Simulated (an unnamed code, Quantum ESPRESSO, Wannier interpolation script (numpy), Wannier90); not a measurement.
# 1T TaS2 monolayer in the unnamed code and in Quantum ESPRESSO with Wannier90, part 2 of 2

The same cell of 1T TaS2 monolayer goes through two programs. Which numbers are robust?

unnamed code, and Quantum ESPRESSO with Wannier90; PBE, plane waves, spinors with spin–orbit coupling; Wannier interpolation.

So far. Step 7 (Sums over the zone): On the meshes from coarse to fine the spin Hall component z:xy at 100 K reads -0.100, -0.099 and -0.100 (hbar/e) e²/h. The value is small, and the last step changes it by about 8.3e-4. Step 8 (Self-consistent run, Quantum ESPRESSO): The run, held to time reversal, converged; its Fermi energy lies at 0.54 eV on this program's zero.

## 9. Non-self-consistent run

Level of this step: PBE plane-wave DFT on spinors with spin-orbit coupling, PseudoDojo norm-conserving fully relativistic potentials (Quantum ESPRESSO).

This interface needs every point of a uniform mesh, without symmetry, and many empty states for the outer window.

Input file nscf.in:

```
&control
  calculation = 'nscf', prefix = 'w', outdir = './tmp', pseudo_dir = './pseudo', verbosity = 'low'
/
&system
  ibrav = 0, nat = 3, ntyp = 2
  ecutwfc = 39
  occupations = 'smearing', smearing = 'fd', degauss = 0.003675
  nbnd = 102
  noncolin = .true., lspinorb = .true.
  nosym = .true., noinv = .true.
/
&electrons
  conv_thr = 1e-09, mixing_beta = 0.1, mixing_mode = 'plain', electron_maxstep = 100, diago_full_acc = .true.
/
CELL_PARAMETERS angstrom
 3.38252926 0.00000000 0.00000000
 -1.69126463 2.92935626 -0.00000000
 0.00000000 -0.00000000 16.17000000
ATOMIC_SPECIES
 Ta 1.0 Ta.upf
 S 1.0 S.upf
ATOMIC_POSITIONS crystal
 Ta -0.00000000 -0.00000000 0.50000000
 S 0.33333333 0.66666667 0.59473249
 S 0.66666667 0.33333333 0.40526751
K_POINTS crystal
25
 0.0000000000 0.0000000000 0.0000000000 0.04000000
 0.0000000000 0.2000000000 0.0000000000 0.04000000
 0.0000000000 0.4000000000 0.0000000000 0.04000000
 ... (the rest of the uniform mesh)
```

Command:

```sh
$ OMP_NUM_THREADS=1 mpirun -n 4 pw.x -nk 4 -in nscf.in > nscf.out
```

Output:

```text
[excerpt: banner, timings and solver notes left out]
[banner, memory and clock lines left out]
     bravais-lattice index     =            0
     lattice parameter (alat)  =       6.3921  a.u.
     unit-cell volume          =    1081.2357 (a.u.)^3
     number of atoms/cell      =            3
     number of atomic types    =            2
     number of electrons       =        25.00
     number of Kohn-Sham states=          102
     kinetic-energy cutoff     =      39.0000  Ry
     charge density cutoff     =     156.0000  Ry
[...]
14.5489  14.5489  14.7011  14.7011  15.1903  15.1903  15.5557  15.5557
    15.6739  15.6739  15.6983  15.6983  16.2174  16.2174  17.0072  17.0072
    17.7831  17.7831  18.0081  18.0081  18.7426  18.7426  19.2788  19.2788
    19.4239  19.4239  19.9376  19.9376  19.9533  19.9533  20.5905  20.5905
    20.7639  20.7639  22.1973  22.1973  22.3795  22.3795
     the Fermi energy is     0.5450 ev
     (compare with:     0.5414 eV, computed in scf)
     XML data file, pseudopotentials, collected wavefunctions
```

## 10. The interface to Wannier90

Overlaps between neighbouring points give spreads and the position operator; the spin matrices serve the spin current.

Input file pw2wan.in:

```
&inputpp
  outdir = './tmp', prefix = 'w', seedname = 'w'
  write_mmn = .true., write_amn = .true., write_spn = .true., spn_formatted = .true.
/
```

Command:

```sh
$ OMP_NUM_THREADS=1 mpirun -n 4 pw2wannier90.x -in pw2wan.in > pw2wannier90.out
```

Output:

```text
[excerpt: banner, timings and solver notes left out]
[banner, memory and clock lines left out]
     Reading nscf_save data
     ./tmp/w.save/
     IMPORTANT: XC functional enforced from input :
     Exchange-correlation= PBE
                           (   1   4   3   4   0   0   0)
     Any further DFT definition will be discarded
     Please, verify this is what you really want
     Reading collected, re-writing distributed wavefunctions
      Spin CASE ( non-collinear )
  Wannier mode is: standalone
  -----------------
  *** Reading nnkp
  -----------------
[...]
0.000000   -0.000000    2.390223  2  1  1    1.000000
[... cut ...]
  *** Compute  A projections
  Number of local k points =       25
  AMN calculated
  ---------------
  *** Compute  M
  ---------------
  Number of local k points =       25
  MMN calculated
  ------------------
  *** Compute  Spin
  ------------------
  Number of local k points =       25
  SPIN calculated
  *** Orbital terms are not computed
  *** SHC terms are not computed
  ----------------
  *** Write bands
  ----------------
  *** Plot info is not printed
  *** Parity info is not printed
  ------------
  *** Stop pp
  ------------
     Internal routines:
     Internal routines:
```

## 11. Wannier90

The subspace is chosen for smoothness across the zone with the frozen states kept; with no localisation steps the functions are the projections of the trial orbitals on that subspace.

Input file w.win:

```
num_wann = 28
num_bands = 94
exclude_bands = 1-8
dis_win_max = 21.36
dis_froz_max = 3.54
dis_num_iter = 100
dis_conv_tol = 1e-7
dis_mix_ratio = 0.8
num_iter = 0
conv_tol = 1e-6
conv_window = 4
num_print_cycles = 50
guiding_centres = true
spinors = true
spn_formatted = true
write_u_matrices = true
begin projections
f=-0.000000,-0.000000,0.500000:s;d
f=0.333333,0.666667,0.594732:s;p
f=0.666667,0.333333,0.405268:s;p
end projections
begin unit_cell_cart
ang
 3.38252926 0.00000000 0.00000000
 -1.69126463 2.92935626 -0.00000000
 0.00000000 -0.00000000 16.17000000
end unit_cell_cart
begin atoms_frac
Ta -0.00000000 -0.00000000 0.50000000
S 0.33333333 0.66666667 0.59473249
S 0.66666667 0.33333333 0.40526751
end atoms_frac
mp_grid = 5 5 1
begin kpoints
 0.0000000000 0.0000000000 0.0000000000
 0.0000000000 0.2000000000 0.0000000000
 0.0000000000 0.4000000000 0.0000000000
 ... (the rest of the uniform mesh)
end kpoints
```

Command:

```sh
$ OMP_NUM_THREADS=1 mpirun -n 4 wannier90.x w > wannier90.out
```

Output:

```text
[excerpt: banners, tables of k-points and intermediate centres left out]
                                    SYSTEM
                                    ------
                              Lattice Vectors (Ang)
                    a_1     3.382529   0.000000   0.000000
                    a_2    -1.691265   2.929356  -0.000000
                    a_3     0.000000  -0.000000  16.170000
                   Unit Cell Volume:     160.22260  (Ang^3)
                        Reciprocal-Space Vectors (Ang^-1)
                    b_1     1.857541   1.072452   0.000000
[...]
 All done: wannier90 exiting
```

Numbers from this step:

* gauge-invariant spread: 33.01 Å²
* diagonal spread: 0.02762 Å²
* off-diagonal spread: 9.426 Å²
* total spread: 42.47 Å²

Interpolated by postw90 (geninterp) along a path through the zone, the model misses the run's bands near the Fermi energy by 31 meV r.m.s. (109 meV at most).

## 12. Berry-phase sums

The same sums are made on Wannier90's model.

A script takes Wannier90's subspace and gauge as they are, with no iterations of its own, and reads the exact spin matrices. Pairs of states closer than 0.02 eV are damped in the spin and orbital sums (the key broadening serves the optics alone). Meshes are rounded to multiples of the Wannier mesh, and the results are averaged over the point group, which imposes its zeros and equalities. The cell holds 16.2 Å along the normal, vacuum included. Logs give S/cm of that cell; tables and results give the sheet's conductance, and components with a current or field along the normal have no meaning.

Input file berry.in:

```
seed = w
model = wannier90
reduce_mesh = true
fermi_energy = 0.54138
temperature = 100
threads = 4
electrons = 17
meshes = 55 55 1  120 120 1  180 180 1
outer_window = -14.32 21.36
frozen_window = -14.32 3.54
broadening = 0.1
```

Command:

```sh
$ python berry.py berry.in
```

Output:

```text
Wannier interpolation of Berry-phase quantities

 bands 94, functions 28, k-points 25 (5 5 1), neighbours 8
 states in the outer window: 74 to 92; frozen: 22 to 22
 subspace: Omega_I = 33.0129 A^2 [...]; least singular value of the projections 2.69e-01; [...]; share on the trial orbitals 0.9686
 total spread 42.4668 A^2
   n      centre (A)                     spread (A^2)
   1    0.0000    0.0000    8.0850     2.6452
   2    0.0000    0.0000    8.0850     2.6452
   3    0.0000    0.0000    8.0850     1.9028
   4    0.0000    0.0000    8.0850     1.9028
   5    0.0000    0.0000    8.0850     1.3010
   6    0.0000    0.0000    8.0850     1.3010
[...]
sums are averaged over 24 operations of the point group (12 with time reversal)
 Fermi level of the model for 17 electrons at 100 K: 0.5422 eV (+1 meV from the typed one)
 model ready after 1 s

 anomalous Hall conductivity at the Fermi level (S/cm)
   mesh            T = 0: yz          zx          xy    |  T: yz          zx          xy       seconds   points summed
   55   55    1          0.0         0.0         0.0  |         0.0         0.0         0.0       1.1      3025
  120  120    1          0.0         0.0         0.0  |         0.0         0.0         0.0       0.6      1525
  180  180    1          0.0         0.0         0.0  |         0.0         0.0         0.0       1.1      3175
 mesh 55 55 1: spin Hall z:xy x:yz y:zx     -21.3      -9.6     -10.0; orbital      24.6      47.9      40.1; Nernst   0.000   0.000   0.000
 mesh 120 120 1: spin Hall z:xy x:yz y:zx     -21.4      -9.6     -10.0; orbital      24.6      47.9      40.6; Nernst   0.000   0.000   0.000
 mesh 180 180 1: spin Hall z:xy x:yz y:zx     -21.3      -9.6     -10.0; orbital      24.6      47.9      41.1; Nernst   0.000   0.000   0.000
 largest part removed by the averaging on the shifted mesh 55 55 1 (noise of model and mesh): ahc 0, shc 0, ohc 1

 at the Fermi level, T = 100 K: states below 17.000, density of states 1.510 /eV a cell
[...]
plasma energies xx yy zz (eV):    3.352    3.352    0.000
[...]
spin Hall conductivity ((hbar/e) S/cm); rows current, columns field
   x        -1.8        0.0        0.0
             0.0        1.8       -9.6
             0.0       10.0        0.0
   y         0.0        1.8        9.6
             1.8        0.0        0.0
           -10.0        0.0        0.0
   z         0.0      -21.3        0.0
            21.3        0.0        0.0
             0.0        0.0        0.0
 orbital (atom-centred) Hall conductivity ((hbar/e) S/cm); rows current, columns field
   x      -101.8        0.0        0.0
             0.0      101.8       47.9
             0.0      -41.1        0.0
   y         0.0      101.8      -47.9
           101.8        0.0        0.0
            41.1        0.0        0.0
   z         0.0       24.6        0.0
           -24.6        0.0        0.0
             0.0        0.0        0.0
[...]
done after 4 s
```

It took 4.3 s on 4 threads; peak memory 0.19 GiB.

The model follows the run's bands within 1.5 eV of the Fermi energy to 31 meV r.m.s. and 109 meV at worst, inside the 50 and 400 meV that were set as limits.

On the meshes from coarse to fine the spin Hall component z:xy at 100 K reads -0.089, -0.089 and -0.089 (hbar/e) e²/h. The value is small.

## 13. The two chains compared

Potentials: PAW in the unnamed code, norm-conserving in Quantum ESPRESSO. Cutoffs 420 and 530.6 eV, self-consistent meshes 7×7×1 and 7×7×1, smearing 0.05 and 0.05 eV.

```tsv
quantity	unnamed code	Quantum ESPRESSO
spin Hall conductivity ((hbar/e) e²/h)	-0.1	-0.089
miss along the path near the Fermi energy, r.m.s. (eV)	0.02897	0.031
```

The runs together. Spin Hall conductivity against shift of the Fermi energy, zero at the neutral filling; values in (hbar/e) e²/h:

```tsv
shift of the Fermi energy (eV)	unnamed code	Quantum ESPRESSO
-1.50	0.112	0.151
-1.35	0.143	0.179
-1.20	0.195	0.227
-1.05	0.265	0.281
-0.95	0.255	0.235
-0.80	-0.035	-0.04
-0.65	-0.069	-0.057
-0.50	-0.076	-0.063
-0.35	-0.08	-0.067
-0.20	-0.083	-0.073
-0.05	-0.093	-0.082
0.00	-0.1	-0.089
0.05	-0.145	-0.143
0.20	-0.124	-0.098
0.35	-0.176	-0.134
0.50	-0.176	-0.161
0.65	-0.227	-0.237
0.80	-0.211	-0.284
0.95	-0.188	-0.288
1.05	-0.228	-0.302
1.20	-0.263	-0.311
1.35	-0.152	-0.138
1.50	-0.073	0.052
```

## 14. Results

```
spin Hall conductivity, unnamed          : -0.1 (hbar/e) e²/h
spin Hall conductivity, Quantum ESPRESSO : -0.089 (hbar/e) e²/h
```

What this shows: The spin Hall conductivities, -0.1 and -0.089, differ by 11 % of the larger. Over the scan the two curves (z:xy) lie furthest apart at a shift of 1.45 eV (-0.079 against 0.054), which is 42 % of the larger curve's peak. Both models are summed by one script on like meshes, so this tests the states and the Wannier functions, not the sum. The spin operators differ too: projected for the unnamed code, exact for Quantum ESPRESSO. The orbital Hall values in the logs, -0.027 and 0.103, use the same shells but different trial orbitals. Only the intrinsic part is computed; wherever there are carriers, scattering adds side-jump and skew parts of either sign.

[Logs and program files are shortened in this print: banners, set-up blocks, solver, clock and traceback lines can be left out without a mark of their own.]

[Logs are printed without paths, hosts, clocks, repeated set-up lines and the standing remarks that a program may print on its own settings, such as how far it seeks lower states.]

[Hosts, paths, dates, database ids (printed as entryN), source tags and the programs' standing remarks are cut or masked in the printed files.]

[Where a cell is said to come from a database of computed structures, the database is the Materials Project.]

[Lattice constants of own cells that a recipe calls measured were typed without a cited source.]

[This study's Quantum ESPRESSO runs used version 7.5.]
